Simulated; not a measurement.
# What other settings do to the phonons of WS2 monolayer (2H), part 2 of 2

Wanted: the effect of changed and faulty phonon settings on WS2 monolayer (2H).

DFT LDA, scalar-relativistic, plane waves, PAW.

So far, highest frequency on the path or at a solved wavevector (cm⁻¹): step 3 (response at finite wavevector) 443.

**5. Test: Fermi-Dirac smearing 0.25 eV**

The change under test: Fermi-Dirac smearing 0.25 eV. Smearing changes how the states near the Fermi level or the gap screen a displacement. Against the base run the input also has a 2×2×1 q mesh and no typed dielectric and Born tensors.

input.yaml reads:

```yaml
crystal:
  lattice:
    - [3.1253343072, 0.0, 0.0]
    - [-1.5626671536, 2.7066189054, 0.0]
    - [0.0, 0.0, 30.0]
  atoms:
    - { symbol: W, position: [0.3333333333, 0.6666666667, 0.3333333333] }
    - { symbol: S, position: [0.6666666667, 0.3333333333, 0.385351374] }
    - { symbol: S, position: [0.6666666667, 0.3333333333, 0.2813152927] }
  periodic: [true, true, false]
kpoints:
  mp_grid: { grid: [12, 12, 1] }
hamiltonian:
  xc: lda
scf:
  occupations: { method: fermi_dirac, width: 0.25 }
output:
  eigenvalues: true
phonons:
  method: dfpt
  qmesh: [2, 2, 1]
  temperatures: { t_max: 1000, t_step: 50 }
  qpath:
    path:
      - [0.0, 0.0, 0.0]
      - [0.5, 0.0, 0.0]
      - [0.33333333, 0.33333333, 0.0]
      - [0.0, 0.0, 0.0]
    npoints: 10
```

On the command line:

```
> dft run input.yaml --threads 8 --pin off --max-ram 14336MiB --backend cpu --events-out ev --progress --plain --runs-dir out
```

Numbers of over 12 decimals in the logs are rounded to 6 here.

The program printed:

```text
band count auto-derived: 20 (N_el = 26.0; filled up to band 13; 17 by the electrons, moments and atoms)
[...]
Crystal: 3 atoms, lattice volume = 253.773 Å³
Basis set: ecut = 420 eV, 4925 PW (Γ), exchange–correlation on 48×48×432 points (8 copies of the dense FFT grid, shifted against one another)
Bands: 20, of which v1, the nominal top of the filled ones, is band 13 counted from 1 (12 counted from 0)
Symmetry: 12 space group operations
k-points: 19 of 144 (time reversal used)
[...]
SCF iter   1: F=—  HF=-11871.607556 eV  |F-HF|=—  |Δ(HF+E_count)|=         —  Δρ=5.32e-3  dr2=1.67e-1  ethr=1.77e-3  ⟨swp⟩=13.8  Hψ=3694  notcnv=0
[...]
SCF iter  11: F=-11871.586596 eV  HF=-11871.586596 eV  |F-HF|=3.64e-11  |Δ(HF+E_count)|=  8.84e-10  Δρ=2.59e-8  dr2=1.39e-12  ethr=1.00e-12  ⟨swp⟩=19.3  Hψ=3653  notcnv=0
SCF 1 converged in 11 iterations: F = -11871.586596 eV  dr2 = 1.39e-12
[...]
SCF converged after 11 iterations
Free energy (F): -11871.586596 eV
[...]
Internal energy: -11871.565479 eV  (E = F + TS)
E sigma→0 (E₀):  -11871.576038 eV
Entropy (-TS):   -0.021117 eV (-7.039 meV/atom)
Fermi energy:    -5.036568 eV
[...]
--- Band table (eV; the first three rows and the last of 19) ---
  k-point 0: bands = [... 9 lower, -8.1485, -7.5049, -7.5049, -6.1039, -2.8939, -2.8939, -2.6998, -2.6998, ... 3 higher]
  k-point 1: bands = [... 9 lower, -8.5499, -7.6983, -7.3098, -6.1459, -3.0369, -3.0119, -2.8150, -2.6652, ... 3 higher]
  k-point 2: bands = [... 9 lower, -8.3514, -8.1462, -7.2999, -6.3784, -3.5363, -3.0631, -3.0183, -2.1453, ... 3 higher]
  k-point 18: bands = [... 9 lower, -9.8098, -9.2503, -8.3259, -5.9478, -3.9609, -2.6516, -1.7081, -0.0593, ... 3 higher]
  ° read free of the cell's end (the report's vacuum.weakly_bound_levels)
[...]
ASR residual: 1.495e-4 → 0.000e0 eV/Å²; symmetrization residual: 6.418e-6 eV/Å²
  ASR residual per site (eV/Å²): 1.49e-4 4.93e-6 4.93e-6
  Γ frequencies (cm⁻¹): 0.00 0.00 0.00 298.82 298.82 360.21 360.21 419.73 441.07
--- Phonons (arbitrary-q DFPT): 2 irreducible q on the 2×2×1 mesh ---
[...]
interpolated dispersion: 31 rows × 9 modes
[...]
```

The job ended after 60 s (8 threads of AMD EPYC 7R43, shared host; peak memory 1.2 GiB; 6.8 min of CPU time).

Numbers from this step:

- sum-rule residual before enforcement: 1.49e-4 eV/Å²
- highest frequency on the path or at a solved wavevector: 441.1 cm⁻¹
- mean frequency: 284.1 cm⁻¹
- highest optical mode at the zone centre (no LO-TO term): 441.1 cm⁻¹
- lowest optical zone-centre mode: 298.8 cm⁻¹
- lowest mode on the q mesh (acoustic modes at Γ apart): 130.7 cm⁻¹
- edges of the widest gap between branches, on path and mesh: 177.5, 298.8 cm⁻¹

Frequencies (cm⁻¹) solved at each irreducible wavevector; negative means imaginary. Frequencies by wavevector, by row:

```tsv
q in reciprocal lattice units	star	mode 1	mode 2	mode 3	mode 4	mode 5	mode 6	mode 7	mode 8	mode 9
0 0 0	1	0	0	0	298.8	298.8	360.2	360.2	419.7	441.1
0 -0.5 0	3	130.7	142.5	177.4	324.5	346.6	351.6	370.6	373.2	409.7
```

Without the LO-TO term. Patterns of degenerate modes are one choice out of their space. The modes at Γ (shares of kinetic energy by element, %):

```tsv
mode	frequency (cm⁻¹)	symmetry	W %	S %
1	0.0	acoustic	74	26
2	0.0	acoustic	74	26
3	0.0	acoustic	74	26
4	298.8	E''	0	100
5	298.8	E''	0	100
6	360.2	E'	26	74
7	360.2	E'	26	74
8	419.7	A1'	0	100
9	441.1	A2''	26	74
```

With Fermi-Dirac smearing 0.25 eV the modes at Γ move by up to 1.7 cm⁻¹.

**6. Test: Gaussian smearing 0.01 eV**

The change under test: Gaussian smearing 0.01 eV. Smearing changes how the states near the Fermi level or the gap screen a displacement. Against the base run the input also has a 2×2×1 q mesh and no typed dielectric and Born tensors.

input.yaml, as its differences from that of step 5:

```diff
@@ -15,3 +15,3 @@
 scf:
-  occupations: { method: fermi_dirac, width: 0.25 }
+  occupations: { method: gaussian, width: 0.01 }
 output:
```

The program printed:

```text
[...]
Crystal: 3 atoms, lattice volume = 253.773 Å³
Basis set: ecut = 420 eV, 4925 PW (Γ), exchange–correlation on 48×48×432 points (8 copies of the dense FFT grid, shifted against one another)
Bands: 17, of which v1, the nominal top of the filled ones, is band 13 counted from 1 (12 counted from 0)
Symmetry: 12 space group operations
k-points: 19 of 144 (time reversal used)
[...]
SCF iter   1: F=—  HF=-11871.604154 eV  |F-HF|=—  |Δ(HF+E_count)|=         —  Δρ=5.31e-3  dr2=1.65e-1  ethr=1.77e-3  ⟨swp⟩=16.4  Hψ=3425  notcnv=0
[...]
SCF iter  10: F=-11871.583307 eV  HF=-11871.583307 eV  |F-HF|=3.46e-11  |Δ(HF+E_count)|=  5.09e-11  Δρ=7.52e-8  dr2=5.50e-12  ethr=1.00e-12  ⟨swp⟩=11.6  Hψ=3303  notcnv=0
SCF 1 converged in 10 iterations: F = -11871.583307 eV  dr2 = 5.50e-12
[...]
SCF converged after 10 iterations
Free energy (F): -11871.583307 eV
[...]
Internal energy: -11871.583307 eV  (E = F + TS)
E sigma→0 (E₀):  -11871.583307 eV
Fermi energy:    -4.951961 eV
[...]
--- Band table (eV; the first three rows and the last of 19) ---
  k-point 0: bands = [... 9 lower, -8.1467, -7.5028, -7.5028, -6.1017, -2.8918, -2.8918, -2.6978, -2.6978]
  k-point 1: bands = [... 9 lower, -8.5479, -7.6961, -7.3077, -6.1438, -3.0349, -3.0098, -2.8130, -2.6631]
  k-point 2: bands = [... 9 lower, -8.3491, -8.1440, -7.2979, -6.3762, -3.5343, -3.0611, -3.0162, -2.1433]
  k-point 18: bands = [... 9 lower, -9.8078, -9.2483, -8.3240, -5.9454, -3.9585, -2.6497, -1.7060, -0.0572]
[...]
ASR residual: 1.768e-4 → 0.000e0 eV/Å²; symmetrization residual: 4.426e-6 eV/Å²
  ASR residual per site (eV/Å²): 1.77e-4 2.48e-5 2.48e-5
  Γ frequencies (cm⁻¹): 0.00 0.00 0.00 299.40 299.40 360.75 360.75 421.20 442.80
--- Phonons (arbitrary-q DFPT): 2 irreducible q on the 2×2×1 mesh ---
[...]
interpolated dispersion: 31 rows × 9 modes
[...]
```

Run time: 54 s. Hardware: 8 threads; peak memory 1.1 GiB.

Numbers from this step:

| Property | Result |
| --- | --- |
| sum-rule residual before enforcement | 1.77e-4 eV/Å² |
| highest frequency on the path or at a solved wavevector | 442.8 cm⁻¹ |
| mean frequency | 284.8 cm⁻¹ |
| highest optical mode at the zone centre (no LO-TO term) | 442.8 cm⁻¹ |
| lowest optical zone-centre mode | 299.4 cm⁻¹ |
| lowest mode on the q mesh (acoustic modes at Γ apart) | 131.4 cm⁻¹ |
| edges of the widest gap between branches, on path and mesh | 180.3, 299.4 cm⁻¹ |

Frequencies (cm⁻¹) solved at each irreducible wavevector; negative means imaginary. Frequencies by wavevector, by row:

```tsv
q in reciprocal lattice units	star	mode 1	mode 2	mode 3	mode 4	mode 5	mode 6	mode 7	mode 8	mode 9
0 0 0	1	0	0	0	299.4	299.4	360.8	360.8	421.2	442.8
0 -0.5 0	3	131.4	142.9	180.3	324.9	347.6	352.1	371	373.8	410.5
```

Without the LO-TO term. Patterns of degenerate modes are one choice out of their space. The modes at Γ (shares of kinetic energy by element, %):

```tsv
mode	frequency (cm⁻¹)	symmetry	W %	S %
1	0.0	acoustic	74	26
2	0.0	acoustic	74	26
3	0.0	acoustic	74	26
4	299.4	E''	0	100
5	299.4	E''	0	100
6	360.8	E'	26	74
7	360.8	E'	26	74
8	421.2	A1'	0	100
9	442.8	A2''	26	74
```

With Gaussian smearing 0.01 eV the modes at Γ move by less than 0.1 cm⁻¹. The gap is many times the width, so the smearing changes the occupations by next to nothing.

**7. Outcome**

| Item | Value |
| --- | --- |
| highest optical mode at the zone centre (no LO-TO term), base | 443 cm⁻¹ |
| lowest optical zone-centre mode, base | 299 cm⁻¹ |
| highest optical mode at the zone centre (no LO-TO term), Fermi-Dirac smearing 0.25 eV | 441 cm⁻¹ |
| lowest optical zone-centre mode, Fermi-Dirac smearing 0.25 eV | 299 cm⁻¹ |
| highest optical mode at the zone centre (no LO-TO term), Gaussian smearing 0.01 eV | 443 cm⁻¹ |
| lowest optical zone-centre mode, Gaussian smearing 0.01 eV | 299 cm⁻¹ |

**Reading.** Of the tests that ran, the largest move (1.7 cm⁻¹) comes with Fermi-Dirac smearing 0.25 eV. With Anderson mixing at beta 1.5 the run was refused at the start: mixing far too strong. With Fermi-Dirac smearing 0.25 eV the modes at Γ move by up to 1.7 cm⁻¹. With Gaussian smearing 0.01 eV the modes at Γ move by less than 0.1 cm⁻¹. The gap is many times the width, so the smearing changes the occupations by next to nothing. In a sheet or slab the interpolated bending branch near Γ is rough, since the rotational sum rule isn't imposed. Dielectric tensors refer to the cell with its vacuum. The program warns that the interpolation holds no quadrupole term, so branches close to Γ can be off in this crystal. Spin-orbit coupling is left out, which can matter for the heavy elements here. The starting cell was built on a prototype and not taken from a measurement. These are harmonic frequencies at zero temperature: anharmonic shifts, linewidths and thermal expansion are left out.

[Logs are printed without paths, hosts, clocks, repeated set-up lines and the standing remarks that a program may print on its own settings, such as how far it seeks lower states.]

[Hosts, paths, dates, database ids (printed as entryN), source tags and the programs' standing remarks are cut or masked in the printed files.]
